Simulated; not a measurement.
# Dielectric response of AlP (110) films, part 2 of 5

Aim: the electronic and static ε of zincblende AlP (110) from films of several thicknesses in a field.

Plane-wave DFT, PBE, built-in PAW (set soft_1); PAW set soft_1 (the session's first sound run).

So far. Step 2 (Relaxation, 10 atoms, units 5): The gap is 0.99 eV, with the valence edge 5.65 eV and the conduction edge 4.66 eV under the upper vacuum level.

### Step 3. Single point on the relaxed film, 10 atoms, units 5

The film was relaxed beforehand; a single point on the relaxed positions gives its levels and potential.

File input.yaml:

```yaml
crystal:
  lattice:
    - [3.86080303, 0.0, 0.0]
    - [0.0, 5.46, 0.0]
    - [0.0, 0.0, 25.7216060506]
  atoms:
    - { symbol: Al, position: [0.5, 0.5536760821, 0.3651557909] }
    - { symbol: P, position: [0.0, 0.7594909736, 0.3405036341] }
    - { symbol: Al, position: [0.0, -0.0253112041, 0.4209236439] }
    - { symbol: P, position: [0.5, 0.2282252329, 0.4241849359] }
    - { symbol: Al, position: [0.5, 0.480502655, 0.5000000071] }
    - { symbol: P, position: [0.0, 0.7373346799, 0.4999999822] }
    - { symbol: Al, position: [0.0, -0.0253111144, 0.579076369] }
    - { symbol: P, position: [0.5, 0.2282253272, 0.5758150419] }
    - { symbol: Al, position: [0.5, 0.5536762069, 0.6348442298] }
    - { symbol: P, position: [0.0, 0.7594911609, 0.6594963651] }
kpoints:
  mp_grid: { grid: [8, 6, 1] }
hamiltonian:
  xc: pbe
  pseudopotentials: { kind: paw, paw: { folder: soft_1 } }
scf:
  occupations: { method: fixed }
  convergence: { dr2_threshold: 1.0e-09 }
efield:
  axis: 3
  dipole_correction: true
  ramp_position: 0.97
  ramp_width: 0.06
output:
  eigenvalues: true
  write_potential: true
  write_density: true
  volumetric_format: npy
```

Launch:

```sh
dft run input.yaml --threads 4 --pin off --max-ram 8192MiB --backend cpu --events-out ev --progress --plain --runs-dir out
```

Numbers of over 12 decimals in the logs are rounded to 6 here.

Output:

```text
[...]
Crystal: 10 atoms, lattice volume = 542.211 Å³
Basis set: ecut = 420 eV, 10639 PW (Γ)
Bands: 30, of which v1, the nominal top of the filled ones, is band 20 counted from 1 (19 counted from 0)
Symmetry: 2 space group operations
k-points: 20 of 48 (time reversal used)
[...]
SCF iter   1: F=—  HF=-6472.277505 eV  |F-HF|=—  |Δ(HF+E_count)|=         —  Δρ=2.98e-2  dr2=8.17e0  ethr=3.10e-3  p=0.000 e·Å  D=1.70e-14 V/Å  ΔV_dip=-0.00 eV  dr2_dipole=6.74e-9  V_vac-E_F(+/−)=7.79/7.79 eV  ⟨swp⟩=6.2  Hψ=3081  notcnv=0  defer=149
[...]
SCF iter   3: F=—  HF=-6469.837291 eV  |F-HF|=—  |Δ(HF+E_count)|=   2.09e-1  Δρ=4.94e-3  dr2=1.31e-1  ethr=2.62e-3  p=-0.000 e·Å  D=-3.62e-5 V/Å  ΔV_dip=0.00 eV  dr2_dipole=1.69e-7  V_vac-E_F(+/−)=5.80/5.80 eV  ⟨swp⟩=2.9  Hψ=877  notcnv=0  defer=154
density mixer auto → msr1: gapped (density of states about μ 0.14 of a free-electron gas's, 46 screened modes)
SCF iter   4: F=—  HF=-6469.832883 eV  |F-HF|=—  |Δ(HF+E_count)|=   4.41e-3  Δρ=1.35e-3  dr2=2.76e-2  ethr=3.28e-4  p=0.000 e·Å  D=6.65e-5 V/Å  ΔV_dip=-0.00 eV  dr2_dipole=6.34e-7  V_vac-E_F(+/−)=5.80/5.80 eV  ⟨swp⟩=3.4  Hψ=868  notcnv=0  defer=159
[...]
SCF iter  12: F=-6469.833010 eV  HF=-6469.833010 eV  |F-HF|=8.00e-11  |Δ(HF+E_count)|=   2.73e-9  Δρ=1.54e-7  dr2=2.52e-10  ethr=2.50e-12  p=0.000 e·Å  D=1.36e-7 V/Å  ΔV_dip=-0.00 eV  dr2_dipole=8.28e-13  V_vac-E_F(+/−)=5.65/5.65 eV  ⟨swp⟩=17.4  Hψ=4013  notcnv=0
SCF 1 converged in 12 iterations: F = -6469.833010 eV  dr2 = 2.52e-10
[...]
SCF converged after 12 iterations
Free energy (F): -6469.833010 eV
[...]
Internal energy: -6469.833010 eV  (E = F + TS)
E sigma→0 (E₀):  -6469.833010 eV
Fermi energy:    -1.620935 eV
Dipole field:    D = -0.000001 V/Å  (p = -0.000002 e·Å, saw-weighted, corrected)
Work function:   Φ+ = 5.6498 eV   Φ− = 5.6498 eV
[...]
--- Band table (eV; the first three rows and the last of 20) ---
  k-point 0: bands = [... 16 lower, -2.0119, -1.8980, -1.8910, -1.6209, 0.1625, 0.8673, 0.8739, 1.5236, ... 6 higher]
  k-point 1: bands = [... 16 lower, -2.1333, -1.9788, -1.8561, -1.8048, 0.3011, 0.9804, 1.1208, 1.5850, ... 6 higher]
  k-point 2: bands = [... 16 lower, -2.2159, -2.1949, -2.1460, -1.8442, 0.6510, 1.1465, 1.2972, 1.5052, ... 6 higher]
  k-point 19: bands = [... 16 lower, -2.9368, -2.6953, -2.0410, -1.8916, 0.3785, 1.0670, 1.7731, 2.1167, ... 6 higher]
```

The job ended after 14 s (4 threads of Arm Neoverse V1, shared host; peak memory 0.93 GiB).

Numbers from this step:

```
dipole along the normal : -1.82e-6 e·Å
```

Running mean over 1.93 Å of the planar mean; the ramp of the sawtooth is left out. Electron's electrostatic potential energy less the highest filled level against z:

```csv
z (Å),electron's electrostatic potential energy less the highest filled level (eV)
4,5.65
5,5.65
6,5.62
7,5.18
8,1.65
9,-1.58
10,-2.53
11,-2.78
12,-2.22
13,-2.23
14,-2.28
15,-3.01
16,-2.42
17,-0.954
18,2.99
19,5.44
20,5.64
21,5.65
22,5.65
```

The gap is 0.99 eV, with the valence edge 5.65 eV and the conduction edge 4.66 eV under the upper vacuum level.

### Step 4. Atoms held, 10 atoms, units 5, field 0.05 V/Å

A sawtooth potential applies the field, turning back in the middle of the vacuum. With the dipole correction the typed value is the field outside the slab. The induced dipole is small, so the SCF threshold is tight.

Changes to input.yaml since step 3:

```diff
@@ -23,3 +23,3 @@
   occupations: { method: fixed }
-  convergence: { dr2_threshold: 1.0e-09 }
+  convergence: { dr2_threshold: 1.0e-10 }
 efield:
@@ -29,4 +29,4 @@
   ramp_width: 0.06
+  amplitude: 0.05
 output:
-  eigenvalues: true
   write_potential: true
```

Output:

```text
[...]
Crystal: 10 atoms, lattice volume = 542.211 Å³
Basis set: ecut = 420 eV, 10639 PW (Γ)
Bands: 30, of which v1, the nominal top of the filled ones, is band 20 counted from 1 (19 counted from 0)
Symmetry: 2 space group operations
k-points: 20 of 48 (time reversal used)
[...]
SCF iter   1: F=—  HF=-6472.278628 eV  |F-HF|=—  |Δ(HF+E_count)|=         —  Δρ=2.98e-2  dr2=8.17e0  ethr=3.10e-3  p=0.059 e·Å  D=1.97e-2 V/Å  ΔV_dip=-0.51 eV  dr2_dipole=2.44e-4  V_vac-E_F(+/−)=8.10/7.44 eV  ⟨swp⟩=6.2  Hψ=3098  notcnv=0  defer=151
[...]
SCF iter  13: F=-6469.834379 eV  HF=-6469.834379 eV  |F-HF|=7.55e-11  |Δ(HF+E_count)|=  9.02e-10  Δρ=8.51e-8  dr2=5.68e-11  ethr=1.00e-12  p=0.055 e·Å  D=1.83e-2 V/Å  ΔV_dip=-0.47 eV  dr2_dipole=1.54e-13  V_vac-E_F(+/−)=5.99/5.28 eV  ⟨swp⟩=17.6  Hψ=4065  notcnv=0
SCF 1 converged in 13 iterations: F = -6469.834379 eV  dr2 = 5.68e-11
[...]
SCF converged after 13 iterations
[...]
Free energy (F): -6469.834379 eV
[...]
Internal energy: -6469.834379 eV  (E = F + TS)
E sigma→0 (E₀):  -6469.834379 eV
Fermi energy:    -1.620655 eV
Dipole field:    D = 0.018272 V/Å  (p = 0.054753 e·Å, saw-weighted, corrected)
Work function:   not extracted (applied field tilts the vacuum); planar V_es + V_field profile in the machine report
[...]
--- Band table (eV; the first three rows and the last of 20) ---
  k-point 0: bands = [... 16 lower, -2.0127, -1.8981, -1.8902, -1.6207, 0.1621, 0.8637, 0.8768, 1.5229, ... 6 higher]
  k-point 1: bands = [... 16 lower, -2.1336, -1.9791, -1.8558, -1.8043, 0.3007, 0.9801, 1.1202, 1.5847, ... 6 higher]
  k-point 2: bands = [... 16 lower, -2.2189, -2.1909, -2.1464, -1.8437, 0.6504, 1.1465, 1.2956, 1.5063, ... 6 higher]
  k-point 19: bands = [... 16 lower, -2.9373, -2.6952, -2.0419, -1.8905, 0.3779, 1.0674, 1.7729, 2.1149, ... 6 higher]
```

Run time: 13 s. Hardware: 4 threads; peak memory 0.9 GiB; 52 s of CPU time.

Numbers from this step:

* gap on the k-mesh: 0.9871 eV
* dipole along the normal: 0.05475 e·Å

The dipole is 0.0548 e·Å, and the gap on the mesh 0.987 eV.

### Step 5. Atoms held, 10 atoms, units 5, field -0.05 V/Å

Changes to input.yaml since step 4:

```diff
@@ -29,3 +29,3 @@
   ramp_width: 0.06
-  amplitude: 0.05
+  amplitude: -0.05
 output:
```

Output:

```text
[...]
Crystal: 10 atoms, lattice volume = 542.211 Å³
Basis set: ecut = 420 eV, 10639 PW (Γ)
Bands: 30, of which v1, the nominal top of the filled ones, is band 20 counted from 1 (19 counted from 0)
Symmetry: 2 space group operations
k-points: 20 of 48 (time reversal used)
[...]
k-point 0: bands = [... 16 lower, -2.0127, -1.8981, -1.8902, -1.6207, 0.1621, 0.8637, 0.8768, 1.5229, ... 6 higher]
  k-point 1: bands = [... 16 lower, -2.1336, -1.9792, -1.8558, -1.8043, 0.3007, 0.9801, 1.1202, 1.5847, ... 6 higher]
  k-point 2: bands = [... 16 lower, -2.2189, -2.1909, -2.1464, -1.8437, 0.6504, 1.1465, 1.2956, 1.5063, ... 6 higher]
  k-point 19: bands = [... 16 lower, -2.9373, -2.6952, -2.0419, -1.8905, 0.3779, 1.0674, 1.7729, 2.1149, ... 6 higher]
[key lines of the parts left out:]
SCF converged after 13 iterations
Free energy (F): -6469.834379 eV
Fermi energy:    -1.620655 eV
Dipole field:    D = -0.018272 V/Å  (p = -0.054752 e·Å, saw-weighted, corrected)
```

Elapsed: 13 s, on 4 threads; peak memory 0.9 GiB.

The dipole is -0.0548 e·Å, and the gap on the mesh 0.987 eV.

### Step 6. Response with the atoms held, 10 atoms, units 5

This step: plane-wave DFT, PBE, built-in PAW (set soft_1); response to a field along the normal, atoms held; PAW set soft_1.

The two fields give this film's response with the atoms held: the electronic part.

This step gave:

```
equivalent conductor thickness p/(ε₀AE) : 9.400 Å
distance between the outer atoms        : 8.205 Å
thickness                               : 9.652 Å
inner field over outer field            : 0.1066
local ε in the middle                   : 9.383
```

Local field over the applied field, running mean. From the potentials at -0.05 and 0.05 V/Å; running mean over 1.93 Å, taken twice. Table of local field over applied field by z:

```csv
z (Å),local field over applied field
4.0,0.999
4.5,0.997
5.0,0.992
5.5,0.977
6.0,0.942
6.5,0.872
7.0,0.760
7.5,0.609
8.0,0.442
8.5,0.290
9.0,0.178
9.5,0.116
10.0,0.0951
10.5,0.0986
11.0,0.107
11.5,0.111
12.0,0.109
12.5,0.106
13.0,0.105
13.5,0.107
14.0,0.111
14.5,0.109
15.0,0.102
15.5,0.0952
16.0,0.102
16.5,0.144
17.0,0.234
17.5,0.371
18.0,0.536
18.5,0.697
19.0,0.828
19.5,0.916
20.0,0.965
20.5,0.987
21.0,0.995
21.5,0.998
```

The induced electron density oscillates, so the rows of the table below give means over windows of 1 Å about each position, cut where the curve ends. Its maxima inside the range that stand out by 2 % of the span (Å: e/Å³ per V/Å): 7.9: 0.00310, 9.3: 9.2e-4, 11.4: 7.3e-4, 13.3: 5.7e-4, 15.4: 9.1e-4, 16.9: -7.1e-4. Its minima: 8.9: 7.1e-4, 10.3: -9.1e-4, 12.4: -5.7e-4, 14.3: -7.3e-4, 16.4: -9.2e-4, 17.9: -0.00310.

Electrons, planar mean, per unit field. Table of induced electron density by z; means over each step:

z (Å), induced electron density (e/Å³ per V/Å) and a bar from the least value:
```
        4    0.00000 ################
        5    0.00004 ################
        6    0.00029 #################
        7    0.00155 ########################
        8    0.00254 ##############################
        9    0.00085 ####################
       10   -0.00039 #############
       11    0.00001 ################
       12    0.00001 ################
       13    0.00014 ################
       14   -0.00033 ##############
       15    0.00040 ##################
       16   -0.00007 ###############
       17   -0.00112 #########
       18   -0.00271 
       19   -0.00103 ##########
       20   -0.00016 ###############
       21   -0.00002 ###############
```

By hand: between -0.05 and 0.05 V/Å the dipole changes by 0.1095 e·Å, a slope of 1.095 e·Å²/V. A perfect conductor of thickness t has p = ε₀AEt, so t = 180.95 × 1.095 / 21.080 = 9.40 Å (e/ε₀ = 180.95 V·Å, A in Å²).

The induced dipole is that of a conductor 9.40 Å thick.

### Step 7. Field on, atoms free, 10 atoms, field 0.05 V/Å

This step: plane-wave DFT, PBE, built-in PAW (set soft_1); PAW set soft_1.

Now the atoms may follow the field. A weak field makes forces of meV/Å to tens of meV/Å, so the force tolerance is set well below the usual one.

Changes to input.yaml since step 5:

```diff
@@ -29,3 +29,6 @@
   ramp_width: 0.06
-  amplitude: -0.05
+  amplitude: 0.05
+relax:
+  f_tol: 0.0006
+  max_steps: 70
 output:
```

Output:

```text
[...]
Crystal: 10 atoms, lattice volume = 542.211 Å³
Basis set: ecut = 420 eV, 10639 PW (Γ), exchange–correlation on 54×80×360 points (8 copies of the dense FFT grid, shifted against one another)
Bands: 30, of which v1, the nominal top of the filled ones, is band 20 counted from 1 (19 counted from 0)
Symmetry: 2 space group operations
k-points: 20 of 48 (time reversal used)
[...]
SCF iter   1: F=—  HF=-6472.278287 eV  |F-HF|=—  |Δ(HF+E_count)|=         —  Δρ=2.98e-2  dr2=8.17e0  ethr=3.10e-3  p=0.059 e·Å  D=1.97e-2 V/Å  ΔV_dip=-0.51 eV  dr2_dipole=2.44e-4  V_vac-E_F(+/−)=8.10/7.44 eV  ⟨swp⟩=6.2  Hψ=3098  notcnv=0  defer=151
[...]
SCF iter  13: F=-6469.834110 eV  HF=-6469.834110 eV  |F-HF|=7.91e-11  |Δ(HF+E_count)|=  9.02e-10  Δρ=8.62e-8  dr2=5.80e-11  ethr=1.00e-12  p=0.055 e·Å  D=1.83e-2 V/Å  ΔV_dip=-0.47 eV  dr2_dipole=1.44e-13  V_vac-E_F(+/−)=5.99/5.28 eV  ⟨swp⟩=8.7  Hψ=3394  notcnv=0
SCF 1 converged in 13 iterations: F = -6469.834110 eV  dr2 = 5.80e-11
[...]
relax step   1: F+E_penalty+E_count = -6469.83411000 eV  Δ(F+E_penalty+E_count) = +0.000e0 eV  max|allowed force component| = 1.548e-2 eV/Å  Δτ_max = 0.0000 Å  (13 SCF iters, accepted)
[...]
SCF iter   8: F=-6469.834143 eV  HF=-6469.834143 eV  |F-HF|=3.64e-12  |Δ(HF+E_count)|=  1.03e-10  Δρ=3.51e-8  dr2=1.16e-11  ethr=1.00e-12  p=0.056 e·Å  D=1.86e-2 V/Å  ΔV_dip=-0.48 eV  dr2_dipole=6.46e-13  V_vac-E_F(+/−)=5.98/5.29 eV  ⟨swp⟩=7.7  Hψ=3061  notcnv=0
SCF 2 converged in 8 iterations: F = -6469.834143 eV  dr2 = 1.16e-11
relax step   2: F+E_penalty+E_count = -6469.83414318 eV  Δ(F+E_penalty+E_count) = -3.318e-5 eV  max|allowed force component| = 3.114e-3 eV/Å  Δτ_max = 0.0012 Å  (8 SCF iters, accepted)
SCF iter   1: F=—  HF=-6469.834231 eV  |F-HF|=—  |Δ(HF+E_count)|=         —  Δρ=3.18e-5  dr2=8.67e-6  ethr=3.51e-7  p=0.056 e·Å  D=1.86e-2 V/Å  ΔV_dip=-0.48 eV  dr2_dipole=1.19e-6  V_vac-E_F(+/−)=5.98/5.29 eV  ⟨swp⟩=2.4  Hψ=1367  notcnv=0  defer=160
[...]
SCF iter   7: F=-6469.834146 eV  HF=-6469.834146 eV  |F-HF|=6.37e-12  |Δ(HF+E_count)|=  1.78e-10  Δρ=6.05e-8  dr2=2.85e-11  ethr=1.00e-12  p=0.056 e·Å  D=1.88e-2 V/Å  ΔV_dip=-0.48 eV  dr2_dipole=9.93e-14  V_vac-E_F(+/−)=5.98/5.29 eV  ⟨swp⟩=8.0  Hψ=3256  notcnv=0
SCF 3 converged in 7 iterations: F = -6469.834146 eV  dr2 = 2.85e-11
relax step   3: F+E_penalty+E_count = -6469.83414638 eV  Δ(F+E_penalty+E_count) = -3.197e-6 eV  max|allowed force component| = 4.100e-4 eV/Å  Δτ_max = 0.0010 Å  (7 SCF iters, accepted)
NSCF: frozen V_eff on 20 k-points
[...]
SCF converged after 7 iterations
[...]
Free energy (F): -6469.834146 eV
[...]
Internal energy: -6469.834146 eV  (E = F + TS)
E sigma→0 (E₀):  -6469.834146 eV
Fermi energy:    -1.620805 eV
Dipole field:    D = 0.018761 V/Å  (p = 0.056217 e·Å, saw-weighted, corrected)
Work function:   not extracted (applied field tilts the vacuum); planar V_es + V_field profile in the machine report
[...]
--- Forces (eV/Å), atoms counted from 1 ---
  atom   1  Al     0.00000000     0.00012671    -0.00012224
  atom   2  P      0.00000000    -0.00006587     0.00030040
  atom   3  Al     0.00000000     0.00003715    -0.00038651
  atom   4  P      0.00000000     0.00024256     0.00016170
  atom   5  Al     0.00000000    -0.00000019     0.00025372
  atom   6  P      0.00000000    -0.00000156    -0.00016652
  atom   7  Al     0.00000000    -0.00003514    -0.00040996
  atom   8  P      0.00000000    -0.00023402     0.00016930
  atom   9  Al     0.00000000    -0.00012167    -0.00010249
  atom  10  P      0.00000000     0.00005195     0.00030304
  max |Σ_I F_I| component: 4.50e-7 eV/Å
--- Band table (eV; the first three rows and the last of 20) ---
  k-point 0: bands = [... 16 lower, -2.0127, -1.8982, -1.8904, -1.6208, 0.1622, 0.8644, 0.8763, 1.5229, ... 6 higher]
  k-point 1: bands = [... 16 lower, -2.1337, -1.9791, -1.8559, -1.8045, 0.3008, 0.9801, 1.1204, 1.5846, ... 6 higher]
  k-point 2: bands = [... 16 lower, -2.2179, -2.1925, -2.1464, -1.8439, 0.6506, 1.1464, 1.2962, 1.5056, ... 6 higher]
  k-point 19: bands = [... 16 lower, -2.9371, -2.6953, -2.0418, -1.8908, 0.3781, 1.0671, 1.7729, 2.1152, ... 6 higher]
--- Relaxed structure (3 steps of the walk, 3 accepted, 0 SCFs on fresh bases) ---
  F+E_penalty+E_count = -6469.83414638 eV   max|allowed force component| = 4.100e-4 eV/Å
  atoms:
    - { symbol: Al, position: [0.5, 0.553705, 0.365204] }
    - { symbol: P, position: [0.0, 0.759409, 0.340471] }
    - { symbol: Al, position: [0.0, -0.025289, 0.420927] }
    - { symbol: P, position: [0.5, 0.228203, 0.424177] }
    - { symbol: Al, position: [0.5, 0.480491, 0.500025] }
    - { symbol: P, position: [0.0, 0.737326, 0.499954] }
    - { symbol: Al, position: [0.0, -0.025336, 0.579078] }
    - { symbol: P, position: [0.5, 0.228248, 0.575807] }
    - { symbol: Al, position: [0.5, 0.553657, 0.634893] }
    - { symbol: P, position: [0.0, 0.759588, 0.659464] }
```

Elapsed: 24 s, on 4 threads; peak memory 0.86 GiB.

Hardly anything moved in the relaxation; the energy changed by under 0.2 meV an atom.

Numbers from this step:

| Property | Result |
| --- | --- |
| gap on the k-mesh | 0.9873 eV |
| dipole along the normal | 0.05622 e·Å |

The relaxation took 3 steps and lowered the energy by 3.6e-5 eV; the largest force on the free atoms ends at 4.1e-4 eV/Å.

The dipole is 0.0562 e·Å, and the gap on the mesh 0.987 eV.

### Step 8. Relaxing in the field, 10 atoms, field -0.05 V/Å

The opposite sign, again from the field-free geometry; the difference of the two cancels what relaxes without a field.

Changes to input.yaml since step 7:

```diff
@@ -29,3 +29,3 @@
   ramp_width: 0.06
-  amplitude: 0.05
+  amplitude: -0.05
 relax:
```

Output:

```text
[...]
Crystal: 10 atoms, lattice volume = 542.211 Å³
Basis set: ecut = 420 eV, 10639 PW (Γ), exchange–correlation on 54×80×360 points (8 copies of the dense FFT grid, shifted against one another)
Bands: 30, of which v1, the nominal top of the filled ones, is band 20 counted from 1 (19 counted from 0)
Symmetry: 2 space group operations
k-points: 20 of 48 (time reversal used)
[...]
- { symbol: Al, position: [0.0, -0.025336, 0.420922] }
    - { symbol: P, position: [0.5, 0.228248, 0.424193] }
    - { symbol: Al, position: [0.5, 0.480491, 0.499975] }
    - { symbol: P, position: [0.0, 0.737326, 0.500046] }
    - { symbol: Al, position: [0.0, -0.025289, 0.579073] }
    - { symbol: P, position: [0.5, 0.228203, 0.575823] }
    - { symbol: Al, position: [0.5, 0.553705, 0.634796] }
    - { symbol: P, position: [0.0, 0.759409, 0.659529] }
[key lines of the parts left out:]
SCF converged after 7 iterations
Free energy (F): -6469.834146 eV
Fermi energy:    -1.620806 eV
Dipole field:    D = -0.018761 V/Å  (p = -0.056217 e·Å, saw-weighted, corrected)
```

The job ended after 24 s (4 threads; peak memory 0.86 GiB; 94 s of CPU time).

No atom moved by 0.005 Å in the relaxation.

The relaxation took 3 steps and lowered the energy by 3.6e-5 eV; the largest force on the free atoms ends at 4.1e-4 eV/Å.

The dipole is -0.0562 e·Å, and the gap on the mesh 0.987 eV.

### Step 9. Response with the atoms relaxed, 10 atoms, units 5

This step: plane-wave DFT, PBE, built-in PAW (set soft_1); response to a field along the normal, atoms relaxed; PAW set soft_1.

The two relaxed runs give the static response.

Numbers from this step:

| Property | Result |
| --- | --- |
| equivalent conductor thickness p/(ε₀AE) | 9.651 Å |
| inner field over outer field | 0.1128 |
| local ε in the middle | 8.862 |

Local field over the applied field, running mean. From the potentials at -0.05 and 0.05 V/Å; running mean over 1.93 Å, taken twice. Local field over applied field against z:

```csv
z (Å),local field over applied field
4,0.999
5,0.991
6,0.937
7,0.753
8,0.457
9,0.149
10,0.0248
11,0.0693
12,0.106
13,0.122
14,0.107
15,0.0555
16,0.0335
17,0.224
18,0.545
19,0.816
20,0.963
21,0.995
```

The induced dipole is that of a conductor 9.65 Å thick.

(Part 2 of 5 ends here.)

[Logs are printed without paths, hosts, clocks, repeated set-up lines and the standing remarks that a program may print on its own settings, such as how far it seeks lower states.]

[Hosts, paths, dates, database ids (printed as entryN), source tags and the programs' standing remarks are cut or masked in the printed files.]

[Maps of the electrostatic potential energy from the program leave out the sawtooth potential of an applied field or a dipole correction, so their vacuum need not be flat; planar profiles and work functions include it.]
